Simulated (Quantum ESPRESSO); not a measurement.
# CrO2: valence-band photoemission, part 13 of 22

Aim: the valence spectrum of CrO2 from He I to hard X-rays, and which orbitals make each feature.

Quantum ESPRESSO 7.5; DFT, LDA, plane waves, ultrasoft GBRV pseudopotentials, scalar-relativistic (the session's first sound run).

So far. Step 9 (With a Hubbard U: bands): Of the bands kept, 3 cross the Fermi level on this path, both spins counted. Step 13 (Antiparallel moments: bands): Of the bands kept, 4 cross the Fermi level on this path, both spins counted.

### 14. Another Hubbard U: self-consistent run

Level of this step: DFT, LDA+U, plane waves, ultrasoft GBRV pseudopotentials, scalar-relativistic (Quantum ESPRESSO).

U isn't known exactly, so another value shows how far the peaks follow it.

Input file scf.in:

```
&control
  calculation = 'scf'
  prefix = 'pes'
  outdir = './tmp'
  pseudo_dir = './pp'
  tprnfor = .true.
  tstress = .true.
/
&system
  ibrav = 0
  nat = 6
  ntyp = 2
  ecutwfc = 40.0
  ecutrho = 200.0
  occupations = 'smearing'
  nbnd = 44
  smearing = 'fd'
  degauss = 0.00147
  nspin = 2
  starting_magnetization(1) = 0.214
/
&electrons
  conv_thr = 3.6e-08
  mixing_beta = 0.3
  electron_maxstep = 120
/
ATOMIC_SPECIES
Cr 51.9961 cr_lda_v1.5.uspp.F.UPF
O 15.9990 o_lda_v1.2.uspp.F.UPF
CELL_PARAMETERS angstrom
 4.421000000 0.000000000 0.000000000
 0.000000000 4.421000000 0.000000000
 0.000000000 0.000000000 2.917000000
ATOMIC_POSITIONS crystal
Cr 0.500000000 0.500000000 0.500000000
Cr 0.000000000 0.000000000 0.000000000
O 0.801000000 0.199000000 0.500000000
O 0.699000000 0.699000000 0.000000000
O 0.199000000 0.801000000 0.500000000
O 0.301000000 0.301000000 0.000000000
K_POINTS automatic
6 6 8 0 0 0
HUBBARD (ortho-atomic)
U Cr-3d 5.2
```

Run with:

```sh
$ OMP_NUM_THREADS=1 mpirun -n 4 pw.x -nk 4 -in scf.in > scf.out
```

Log:

```text
[banner, memory and clock lines left out]
Program PWSCF v.7.5 starts

          URL

     Message from routine setup:
     using ibrav=0 with symmetry is DISCOURAGED, use correct ibrav instead

     G-vector sticks info

     bravais-lattice index     =            0
     lattice parameter (alat)  =       8.3545  a.u.
     unit-cell volume          =     384.7460 (a.u.)^3
     number of atoms/cell      =            6
     number of atomic types    =            2
     number of electrons       =        52.00
     number of Kohn-Sham states=           44
     kinetic-energy cutoff     =      40.0000  Ry
     charge density cutoff     =     200.0000  Ry
     scf convergence threshold =      3.6E-08
     mixing beta               =       0.3000
     number of iterations used =            8  plain     mixing
     Exchange-correlation= SLA  PZ   NOGX NOGC
                           (   1   1   0   0   0   0   0)
     Hubbard projectors: ortho-atomic
     Hubbard parameters of DFT+U (Dudarev formulation) in eV:
     U(Cr-3d) =  5.2000

     Internal variables: lda_plus_u =T, lda_plus_u_kind = 0

     Internal variables: orbital_resolved =F, hub_pot_fix =F, apply_U = F

     celldm(1)=   8.354479  celldm(2)=   0.000000  celldm(3)=   0.000000
     celldm(4)=   0.000000  celldm(5)=   0.000000  celldm(6)=   0.000000

     crystal axes: (cart. coord. in units of alat)
               a(1) = (   1.000000   0.000000   0.000000 )
               a(2) = (   0.000000   1.000000   0.000000 )
               a(3) = (   0.000000   0.000000   0.659805 )

     reciprocal axes: (cart. coord. in units 2 pi/alat)
               b(1) = (  1.000000  0.000000  0.000000 )
               b(2) = (  0.000000  1.000000  0.000000 )
               b(3) = (  0.000000  0.000000  1.515598 )

     PseudoPot. # 1 for Cr read from file:
     ./pp/cr_lda_v1.5.uspp.F.UPF
     Pseudo is Ultrasoft + core correction, Zval = 14.0
     Generated by new atomic code, or converted to UPF format
     Using radial grid of  857 points,  6 beta functions with:
                l(1) =   0
                l(2) =   0
                l(3) =   1
                l(4) =   1
                l(5) =   2
                l(6) =   2
     Q(r) pseudized with  8 coefficients,  rinner =    0.950   0.950   0.950
                                                       0.950   0.950

     PseudoPot. # 2 for O  read from file:
     ./pp/o_lda_v1.2.uspp.F.UPF
     Pseudo is Ultrasoft + core correction, Zval =  6.0
     Generated by new atomic code, or converted to UPF format
     Using radial grid of  737 points,  5 beta functions with:
                l(1) =   0
                l(2) =   0
                l(3) =   1
                l(4) =   1
                l(5) =   2
     Q(r) pseudized with  8 coefficients,  rinner =    0.900   0.900   0.900
                                                       0.900   0.900

     atomic species   valence    mass     pseudopotential
     Cr               14.00    51.99610     Cr( 1.00)
     O                 6.00    15.99900     O ( 1.00)

     Starting magnetic structure
     atomic species   magnetization
     Cr              0.214
     O               0.000

     16 Sym. Ops., with inversion, found ( 8 have fractional translation)

   Cartesian axes

     site n.     atom                  positions (alat units)
         1        Cr     tau(   1) = (   0.5000000   0.5000000   0.3299027  )
         2        Cr     tau(   2) = (   0.0000000   0.0000000   0.0000000  )
         3        O      tau(   3) = (   0.8010000   0.1990000   0.3299027  )
         4        O      tau(   4) = (   0.6990000   0.6990000   0.0000000  )
         5        O      tau(   5) = (   0.1990000   0.8010000   0.3299027  )
         6        O      tau(   6) = (   0.3010000   0.3010000   0.0000000  )

     number of k points=    50  Fermi-Dirac smearing, width (Ry)=  0.0015
                       cart. coord. in units 2pi/alat
        k(    1) = (   0.0000000   0.0000000   0.0000000), wk =   0.0034722
        k(    2) = (   0.0000000   0.0000000   0.1894498), wk =   0.0069444
        k(    3) = (   0.0000000   0.0000000   0.3788996), wk =   0.0069444
        k(    4) = (   0.0000000   0.0000000   0.5683493), wk =   0.0069444
        k(    5) = (   0.0000000   0.0000000  -0.7577991), wk =   0.0034722
        k(    6) = (   0.0000000   0.1666667   0.0000000), wk =   0.0138889
        k(    7) = (   0.0000000   0.1666667   0.1894498), wk =   0.0277778
        k(    8) = (   0.0000000   0.1666667   0.3788996), wk =   0.0277778
        k(    9) = (   0.0000000   0.1666667   0.5683493), wk =   0.0277778
        k(   10) = (   0.0000000   0.1666667  -0.7577991), wk =   0.0138889
        k(   11) = (   0.0000000   0.3333333   0.0000000), wk =   0.0138889
        k(   12) = (   0.0000000   0.3333333   0.1894498), wk =   0.0277778
        k(   13) = (   0.0000000   0.3333333   0.3788996), wk =   0.0277778
        k(   14) = (   0.0000000   0.3333333   0.5683493), wk =   0.0277778
        k(   15) = (   0.0000000   0.3333333  -0.7577991), wk =   0.0138889
        k(   16) = (   0.0000000  -0.5000000   0.0000000), wk =   0.0069444
[...]
k(   43) = (   0.3333333  -0.5000000   0.3788996), wk =   0.0277778
        k(   44) = (   0.3333333  -0.5000000   0.5683493), wk =   0.0277778
        k(   45) = (   0.3333333  -0.5000000  -0.7577991), wk =   0.0138889
        k(   46) = (  -0.5000000  -0.5000000   0.0000000), wk =   0.0034722
        k(   47) = (  -0.5000000  -0.5000000   0.1894498), wk =   0.0069444
        k(   48) = (  -0.5000000  -0.5000000   0.3788996), wk =   0.0069444
        k(   49) = (  -0.5000000  -0.5000000   0.5683493), wk =   0.0069444
        k(   50) = (  -0.5000000  -0.5000000  -0.7577991), wk =   0.0034722

     Dense  grid:    18381 G-vectors     FFT dimensions: (  40,  40,  30)

     Smooth grid:    13155 G-vectors     FFT dimensions: (  36,  36,  24)

     Check: negative core charge=   -0.000010
     Generating pointlists ...
     new r_m :   0.1756 (alat units)  1.4670 (a.u.) for type    1
     new r_m :   0.1756 (alat units)  1.4670 (a.u.) for type    2

     Initial potential from superposition of free atoms

     starting charge      50.0000, renormalised to      52.0000

     negative rho (up, down):  2.348E-03 1.511E-03

     STARTING HUBBARD OCCUPATIONS:

     =================== HUBBARD OCCUPATIONS ===================
     ------------------------ ATOM    1 ------------------------
     Tr[ns(  1)] (up, down, total) =   3.40000  0.00000  3.40000
[...]
iteration #  4     ecut=    40.00 Ry     beta= 0.30
     Davidson diagonalization with overlap
     ethr =  2.19E-04,  avg # of iterations =  2.3

     negative rho (up, down):  0.000E+00 4.953E-03

     total energy              =    -479.77228051 Ry
     estimated scf accuracy    <       0.19787551 Ry

     total magnetization       =     4.00 Bohr mag/cell
     absolute magnetization    =     6.41 Bohr mag/cell

     iteration #  5     ecut=    40.00 Ry     beta= 0.30
     Davidson diagonalization with overlap
     ethr =  2.19E-04,  avg # of iterations =  1.1

     negative rho (up, down):  0.000E+00 5.510E-03

     total energy              =    -479.79683487 Ry
     estimated scf accuracy    <       0.00524414 Ry

     total magnetization       =     4.00 Bohr mag/cell
     absolute magnetization    =     6.11 Bohr mag/cell

     iteration #  6     ecut=    40.00 Ry     beta= 0.30
     Davidson diagonalization with overlap
     ethr =  1.01E-05,  avg # of iterations =  3.5

     negative rho (up, down):  0.000E+00 5.556E-03

     total energy              =    -479.79779570 Ry
     estimated scf accuracy    <       0.00132631 Ry

     total magnetization       =     4.00 Bohr mag/cell
     absolute magnetization    =     6.26 Bohr mag/cell

     iteration #  7     ecut=    40.00 Ry     beta= 0.30
     Davidson diagonalization with overlap
     ethr =  2.55E-06,  avg # of iterations =  2.3

     negative rho (up, down):  0.000E+00 5.552E-03

     total energy              =    -479.79786447 Ry
     estimated scf accuracy    <       0.00058025 Ry

     total magnetization       =     4.00 Bohr mag/cell
     absolute magnetization    =     6.28 Bohr mag/cell

     iteration #  8     ecut=    40.00 Ry     beta= 0.30
     Davidson diagonalization with overlap
     ethr =  1.12E-06,  avg # of iterations =  1.1

     negative rho (up, down):  0.000E+00 5.575E-03

     total energy              =    -479.79794546 Ry
     estimated scf accuracy    <       0.00012405 Ry

     total magnetization       =     4.00 Bohr mag/cell
     absolute magnetization    =     6.32 Bohr mag/cell

     iteration #  9     ecut=    40.00 Ry     beta= 0.30
     Davidson diagonalization with overlap
     ethr =  2.39E-07,  avg # of iterations =  1.0

     negative rho (up, down):  0.000E+00 5.580E-03

     total energy              =    -479.79796244 Ry
     estimated scf accuracy    <       0.00009747 Ry

     total magnetization       =     4.00 Bohr mag/cell
     absolute magnetization    =     6.34 Bohr mag/cell

     iteration # 10     ecut=    40.00 Ry     beta= 0.30
     Davidson diagonalization with overlap
     ethr =  1.87E-07,  avg # of iterations =  1.1

     negative rho (up, down):  0.000E+00 5.594E-03

     total energy              =    -479.79796036 Ry
     estimated scf accuracy    <       0.00004815 Ry

     total magnetization       =     4.00 Bohr mag/cell
     absolute magnetization    =     6.36 Bohr mag/cell

     iteration # 11     ecut=    40.00 Ry     beta= 0.30
     Davidson diagonalization with overlap
     ethr =  9.26E-08,  avg # of iterations =  1.0

     negative rho (up, down):  0.000E+00 5.596E-03

     total energy              =    -479.79797401 Ry
     estimated scf accuracy    <       0.00000090 Ry

     total magnetization       =     4.00 Bohr mag/cell
     absolute magnetization    =     6.37 Bohr mag/cell

     iteration # 12     ecut=    40.00 Ry     beta= 0.30
     Davidson diagonalization with overlap
     ethr =  1.73E-09,  avg # of iterations =  2.0

     negative rho (up, down):  0.000E+00 5.596E-03

     total energy              =    -479.79797471 Ry
     estimated scf accuracy    <       0.00000016 Ry

     total magnetization       =     4.00 Bohr mag/cell
     absolute magnetization    =     6.37 Bohr mag/cell

     iteration # 13     ecut=    40.00 Ry     beta= 0.30
     Davidson diagonalization with overlap
     ethr =  3.05E-10,  avg # of iterations =  1.0

     negative rho (up, down):  0.000E+00 5.595E-03

     Magnetic moment per site  (integrated on atomic sphere of radius R)
     atom   1 (R=0.176)  charge= 10.5218  magn=  2.0851
     atom   2 (R=0.176)  charge= 10.5218  magn=  2.0851
     atom   3 (R=0.176)  charge=  5.2059  magn= -0.2662
     atom   4 (R=0.176)  charge=  5.2059  magn= -0.2662
     atom   5 (R=0.176)  charge=  5.2059  magn= -0.2662
     atom   6 (R=0.176)  charge=  5.2059  magn= -0.2662

     End of self-consistent calculation

     =================== HUBBARD OCCUPATIONS ===================
     ------------------------ ATOM    1 ------------------------
     Tr[ns(  1)] (up, down, total) =   3.33914  0.71019  4.04932
     Atomic magnetic moment for atom   1 =   2.62895
     SPIN  1
     eigenvalues:
[...]
eigenvectors (columns):
[...]
occupation matrix ns (before diag.):
[...]
SPIN  2
     eigenvalues:
[...]
eigenvectors (columns):
[...]
occupation matrix ns (before diag.):
[...]
------------------------ ATOM    2 ------------------------
     Tr[ns(  2)] (up, down, total) =   3.33914  0.71019  4.04932
     Atomic magnetic moment for atom   2 =   2.62895
     SPIN  1
     eigenvalues:
[...]
eigenvectors (columns):
[...]
occupation matrix ns (before diag.):
[...]
SPIN  2
     eigenvalues:
[...]
eigenvectors (columns):
[...]
-0.000 -0.707  0.000 -0.707  0.000
       0.000  0.000  1.000 -0.000 -0.000
       0.539  0.000  0.000  0.000  0.842
     occupation matrix ns (before diag.):
       0.113 -0.000 -0.000  0.000 -0.083
      -0.000  0.159 -0.077  0.000  0.000
      -0.000 -0.077  0.159  0.000  0.000
       0.000  0.000  0.000  0.090 -0.000
      -0.083  0.000  0.000 -0.000  0.189

     Number of occupied Hubbard levels =    8.0986

     Number of k-points >= 100: set verbosity='high' to print the bands.

     the Fermi energy is     9.9077 ev

!    total energy              =    -479.79797481 Ry
     estimated scf accuracy    <       0.00000003 Ry
     smearing contrib. (-TS)   =      -0.00009765 Ry
     internal energy E=F+TS    =    -479.79787716 Ry

     The total energy is F=E-TS. E is the sum of the following terms:
     one-electron contribution =    -203.07154102 Ry
     hartree contribution      =     127.35942550 Ry
     xc contribution           =     -72.97257245 Ry
     ewald contribution        =    -331.63635338 Ry
     Hubbard energy            =       0.52316418 Ry

     total magnetization       =     4.00 Bohr mag/cell
     absolute magnetization    =     6.37 Bohr mag/cell

     convergence has been achieved in  13 iterations

     negative rho (up, down):  0.000E+00 5.595E-03

     Forces acting on atoms (cartesian axes, Ry/au):

     atom    1 type  1   force =     0.00000000    0.00000000   -0.00000000
     atom    2 type  1   force =     0.00000000    0.00000000    0.00000000
     atom    3 type  2   force =     0.00278874   -0.00278874    0.00000000
     atom    4 type  2   force =    -0.00278874   -0.00278874    0.00000000
     atom    5 type  2   force =    -0.00278874    0.00278874    0.00000000
     atom    6 type  2   force =     0.00278874    0.00278874    0.00000000

     Total force =     0.007888     Total SCF correction =     0.000105

     Computing stress (Cartesian axis) and pressure

     negative rho (up, down):  0.000E+00 5.595E-03
          total   stress  (Ry/bohr**3)                   (kbar)     P=      -15.43
  -0.00014715   0.00000000   0.00000000          -21.65        0.00        0.00
   0.00000000  -0.00014715   0.00000000            0.00      -21.65        0.00
   0.00000000   0.00000000  -0.00002046            0.00        0.00       -3.01

     XML data file, charge density, pseudopotentials, collected wavefunctions

                                        0.00s GPU  (     992 calls)

     Hubbard U routines
```

The job ended after 47 s (4 MPI ranks of Arm Neoverse V1, shared host).

Numbers from this step:

```
free energy            : -6527.9840 eV
Fermi energy           : 9.908 eV
pressure               : -1.543 GPa
absolute magnetization : 6.37 μB
site moments           : 2.085, 2.085, -0.2662, -0.2662, -0.2662, -0.2662 μB
```

The cell carries a net spin moment of 4.00 μB and an absolute one of 6.37 μB.

(Part 13 of 22 ends here.)

[Logs are printed without paths, hosts, clocks, repeated set-up lines and the standing remarks that a program may print on its own settings, such as how far it seeks lower states.]

[Hosts, paths, dates, database ids (printed as entryN), source tags and the programs' standing remarks are cut or masked in the printed files.]

[Maps of the electrostatic potential energy from the unnamed code leave out the sawtooth potential of an applied field or a dipole correction, so their vacuum need not be flat; work functions include it.]

[Peak lists hold at most the 14 tallest peaks of each spectrum; further lines can be left out.]
